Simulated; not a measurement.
**One crystal, many levels of theory: GaN (honeycomb monolayer)**

Which level of theory is worth its cost for the gap of GaN (honeycomb monolayer)?

Main program and level: unnamed code; density functionals, hybrids and G0W0, plane waves, PAW.

Report form: the programs' logs are mostly left out.

## (1) The starting structure

The cell holds 2 atoms: 1 Ga and 1 N. Cell: a = 3.207 Å, b = 3.207 Å, c = 23.200 Å, α = 90.0°, β = 90.0°, γ = 120.0°. Vacuum lies along c.

Structure file:

```cif
data_structure
_symmetry_space_group_name_H-M 'P 1'
_symmetry_Int_Tables_number 1
_cell_length_a 3.2066
_cell_length_b 3.2066
_cell_length_c 23.2000
_cell_angle_alpha 90.000
_cell_angle_beta 90.000
_cell_angle_gamma 120.000
_cell_volume 206.59
loop_
_atom_site_label
_atom_site_type_symbol
_atom_site_fract_x
_atom_site_fract_y
_atom_site_fract_z
_atom_site_occupancy
Ga1 Ga 0.33333 0.66667 0.50000 1
N2 N 0.66667 0.33333 0.50000 1
```

The structure was relaxed with PBE-D3(BJ). The runs that relaxed it are not among those shown. The Coulomb interaction is cut off across the vacuum.

## (2) PBE on the 9×9×1 mesh

Levels along a band path, at the cheap level, show where the edges lie and whether the meshes to come will hold them.

This step: DFT, PBE, plane waves, PAW; PAW set soft_1.

File input.yaml:

```yaml
crystal:
  lattice:
    - [3.2065922944, 0.0, 0.0]
    - [-1.6032961472, 2.7769903865, 0.0]
    - [0.0, 0.0, 23.2]
  atoms:
    - { symbol: Ga, position: [0.3333333333, 0.6666666667, 0.5] }
    - { symbol: "N", position: [0.6666666667, 0.3333333333, 0.5] }
  periodic: [true, true, false]
kpoints:
  mp_grid: { grid: [9, 9, 1] }
  band_path:
    path:
      - [0, 0, 0]
      - [0.5, 0, 0]
      - [0.3333333333333, 0.3333333333333, 0]
      - [0, 0, 0]
    npoints: 10
hamiltonian:
  xc: pbe
  pseudopotentials: { kind: paw, paw: { folder: soft_1 } }
scf:
  occupations: { method: fermi_dirac, width: 0.02 }
  n_extra_bands: 4
output:
  eigenvalues: true
  write_density: true
  write_potential: true
  elf: true
  volumetric_format: npy
```

Command:

```
> dft run input.yaml --threads 4 --pin off --max-ram 17510MiB --backend cpu --events-out ev --progress --plain --runs-dir out
```

Elapsed: 2.2 s, on 4 threads of Arm Neoverse V1, shared host; peak memory 0.41 GiB.

Numbers from this step:

```yaml
filled_bands: 9
gap: 2.186 eV
valence_top_at: K
conduction_bottom_at: Γ
least_direct_gap: 2.472 eV
cell_height: 23.2 Å
thickness_between_outer_atoms: 0 Å
ionisation_potential_top_face: 5.292 eV
electron_affinity_top_face: 3.106 eV
```

The gap is indirect, with the least direct gap 0.29 eV higher.

## (3) PBE+SOC on the 9×9×1 mesh

The many-body steps leave out spin-orbit coupling, so its effect is taken from a two-component run, with twice the bands.

This step: DFT, PBE with spin-orbit coupling, plane waves, PAW; PAW set soft_1.

File input.yaml:

```yaml
crystal:
  lattice:
    - [3.2065922944, 0.0, 0.0]
    - [-1.6032961472, 2.7769903865, 0.0]
    - [0.0, 0.0, 23.2]
  atoms:
    - { symbol: Ga, position: [0.3333333333, 0.6666666667, 0.5] }
    - { symbol: "N", position: [0.6666666667, 0.3333333333, 0.5] }
  periodic: [true, true, false]
kpoints:
  mp_grid: { grid: [9, 9, 1] }
  band_path:
    path: [[0.0, 0.0, 0.0], [0.5, 0.0, 0.0], [0.3333333333, 0.3333333333, 0.0]]
    npoints: 1
hamiltonian:
  xc: pbe
  pseudopotentials: { kind: paw_fr, paw: { folder: soft_1 } }
scf:
  occupations: { method: fixed }
  n_extra_bands: 8
magnetization:
  noncollinear: true
  spin_orbit: true
output:
  eigenvalues: true
```

It took 7.4 s on 4 threads; peak memory 0.8 GiB.

Numbers from this step:

```
gap                             : 2.183 eV
valence top at                  : K
conduction bottom at            : Γ
least direct gap                : 2.467 eV
cell height                     : 23.2 Å
thickness between outer atoms   : 0 Å
ionisation potential (top face) : 5.288 eV
electron affinity (top face)    : 3.105 eV
```

The gap is that of PBE.

## (4) HSE06 on the 6×6×1 mesh

HSE06 mixes in a quarter of exact exchange at short range. Exchange couples all pairs of k points, which makes a full band path dear, so levels are read on the mesh and at chosen points.

This step: DFT, HSE06, plane waves, PAW; PAW set soft_1.

input.yaml, the sections that differ from step 3:

```yaml
kpoints:
  mp_grid: { grid: [6, 6, 1] }
  band_path:
    path: [[0.0, 0.0, 0.0], [0.5, 0.0, 0.0], [0.3333333333, 0.3333333333, 0.0]]
    npoints: 1
hamiltonian:
  xc: hse06
  pseudopotentials: { kind: paw, paw: { folder: soft_1 } }
scf:
  occupations: { method: fixed }
  n_extra_bands: 4
# crystal, output: as in step 3
# magnetization: removed
```

It took 27 s on 4 threads; peak memory 2 GiB; 1.7 min of CPU time.

This step gave:

```yaml
gap: 3.437 eV
valence_top_at: K
conduction_bottom_at: Γ
least_direct_gap: 3.676 eV
ionisation_potential_top_face: 5.999 eV
electron_affinity_top_face: 2.562 eV
```

The gap stands +1.25 eV against PBE.

## (5) G0W0@PBE, 6×6×1 mesh, 304 empty bands, screening to 75 eV, PAW set soft_1 files

G0W0 replaces the xc potential by the self-energy, built once from these orbitals. Only a window of levels is corrected, while the sums run over the empty bands that the input names. This step takes PAW set soft_1 files.

This step: G0W0 on PBE, plane waves, PAW; PAW set soft_1.

File input.yaml:

```yaml
crystal:
  lattice:
    - [3.2065922944, 0.0, 0.0]
    - [-1.6032961472, 2.7769903865, 0.0]
    - [0.0, 0.0, 23.2]
  atoms:
    - { symbol: Ga, position: [0.3333333333, 0.6666666667, 0.5] }
    - { symbol: "N", position: [0.6666666667, 0.3333333333, 0.5] }
  periodic: [true, true, false]
kpoints:
  mp_grid: { grid: [6, 6, 1] }
hamiltonian:
  xc: pbe
  pseudopotentials: { kind: paw, paw: { folder: soft_1 } }
scf:
  occupations: { method: fixed }
  convergence: { dr2_threshold: 1.0e-10 }
gw:
  n_empty_bands: 304
  ecut_chi: 75.0
  qp_bands: [v2, c2]
  qp_kpoints: band_edges
  screening: { model: contour_deformation }
```

Wall time 73 s (4 threads); peak memory 2 GiB; 4.8 min of CPU time.

This step gave:

```yaml
bands_summed: 313
plane_waves_in_the_screening_matrix: 297
g0w0_gap_on_the_mesh: 4.136 eV
k_of_the_valence_top: 0.3333, 0.3333, 0
k_of_the_conduction_bottom: 0, 0, 0
starting_gap_on_the_mesh: 2.185 eV
least_direct_g0w0_gap_on_the_computed_points: 4.419 eV
```

The gap on the mesh goes from 2.18 eV to 4.14 eV, a correction of +1.95 eV. Between the two edge states, bare exchange in place of the xc potential would open the gap by 7.85 eV, and correlation takes back 5.90 eV.

## (6) The ladder

Times are wall times on 4 threads of Arm Neoverse V1, shared host, good to a factor of about two. G0W0 rows are gaps on the mesh, lowered by the amount that the mesh misses the start's edges, a rough step that assumes the same correction there, and left as they are where G0W0 moved an edge. Each GW time includes its own self-consistent start, and the row with a band path holds that path's cost.

| level | mesh | empty bands, cutoff | gap (eV) | least direct gap (eV) | time |
| --- | --- | --- | --- | --- | --- |
| PBE | 9×9×1 | - | 2.19 | 2.47 | 2.2 s |
| PBE+SOC | 9×9×1 | - | 2.18 | 2.47 | 7.4 s |
| HSE06 | 6×6×1 | - | 3.44 | 3.68 | 27 s |
| G0W0@PBE | 6×6×1 | 304, 75 eV | 4.14 | - | 73 s |

## (7) What came out

| Property | Result |
| --- | --- |
| PBE | 2.19 eV |
| PBE+SOC | 2.18 eV |
| HSE06 | 3.44 eV |
| G0W0@PBE | 4.14 eV (313 bands) |
| how G0W0 is read | gap on the mesh, lowered by the amount that the mesh misses the start's edges, a rough step that assumes the same correction there |
| known limits | not at the basis limit; coarse mesh for a sheet; no spin-orbit coupling |

What this shows: No functional comes within 0.25 eV of G0W0@PBE. Of the functionals, HSE06 lies nearest G0W0@PBE (−0.70 eV), at 0.37 times its time. Spin-orbit coupling changes the PBE gap by −0.003 eV; only rows marked SOC hold it. Bands and cutoff are finite, so the gap is not at the basis limit. The miss can reach some tenths of an eV and take either sign; the mesh is an error of its own. The mesh in the plane is coarse for a sheet; gap and any exciton binding can still move on denser ones.

[Paths, hosts, dates, memory and timing lines, banners, echoed tables and standing remarks are left out of the program output.]

[Logs are printed without paths, hosts, clocks, repeated set-up lines and the standing remarks that a program may print on its own settings, such as how far it seeks lower states.]

[Runs of the session that timed out or met a known fault of the program may be left out.]

[Cells called generated may have been cut or substituted from an entry of the Crystallography Open Database or the Materials Project.]

[Hosts, paths, dates, database ids (printed as entryN), source tags and the programs' standing remarks are cut or masked in the printed files.]
